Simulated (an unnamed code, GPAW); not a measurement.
# 1T-SnSeTe bilayer, AA: dipole along the normal against field, fitted and tested on a withheld row

System: 1T-SnSeTe bilayer, AA, 2 Te, 2 Sn and 2 Se in the cell. Cell as run: a = 3.953, b = 3.953, c = 23.606 Å, angles 90.0, 90.0, 120.0°, 6 atoms.

Method: unnamed-code plane waves; layer without images along its normal, relaxation of atoms and in-plane cell, with D3(BJ) dispersion; induced dipole against applied field (GPAW 26.7.0 and the unnamed code). Settings shared by all rows: cutoff 400 eV. The layer's cell and atoms come from the relaxation; spin-orbit coupling and temperature are left out.

The table, with one value held back:

| field (V/Å) | dipole along the normal (e·Å) |
| --- | --- |
| -0.2 | -0.2079 |
| -0.1 | -0.1191 |
| -0.05 | -0.0747 |
| 0 | -0.0307 |
| 0.05 | 0.0141 |
| 0.1 | 0.0585 |
| 0.2 | 0.1473 |
| 0.3 | ? |

What dipole along the normal should the row at field = 0.3 V/Å hold? Fit a suitable law to the other rows.

**Law.** In a weak field the induced dipole is proportional to the field, so the points should lie on a straight line whose intercept is the permanent dipole. In symbols, p = c0 + c1 F, with dipole along the normal in e·Å.

**Fit.** Least squares on 7 rows: the means are -3.9651e-18 for F and -0.0303571 for the value; the sums about the means are Sxx = 0.105 and Sxy = 0.09324. So c1 = Sxy/Sxx = 0.888 and c0 = -0.0303571 − c1 × (-3.9651e-18) = -0.030357.

| field (V/Å) | computed | fit | computed − fit |
| --- | --- | --- | --- |
| -0.2 | -0.2079 | -0.20796 | 0.00006 |
| -0.1 | -0.1191 | -0.11916 | 0.00006 |
| -0.05 | -0.0747 | -0.07476 | 0.00006 |
| 0 | -0.0307 | -0.03036 | -0.00034 |
| 0.05 | 0.0141 | 0.01404 | 0.00006 |
| 0.1 | 0.0585 | 0.05844 | 0.00006 |
| 0.2 | 0.1473 | 0.14724 | 0.00006 |

The slope, 0.888 e Å²/V, is the response of the cell; times 14.40 eV Å it is a polarisability volume α of 12.8 Å³. Over the cell's area of 13.53 Å², 4πα/A = 11.9 Å, which in a slab model is d (1 − 1/ε).

**Prediction.** At field = 0.3 V/Å the law predicts 0.23604 e·Å. The computed value is 0.2361 e·Å, within one unit of its last digit of the prediction. The row lies beyond the fitted rows, so this is an extrapolation. The miss is of the size of the rounding of the printed values.

Measured cost of this study's runs, whether or not they are used above (GPAW, whole script, PBE, SnTeSe, 6 atoms, k-mesh 9×9, cutoff 400 eV): 8 runs, 69 s to 4.4 min each, on 1 thread of Arm Neoverse V1, shared host.

[Hosts, paths, dates, database ids (printed as entryN), source tags and the programs' standing remarks are cut or masked in the printed files.]
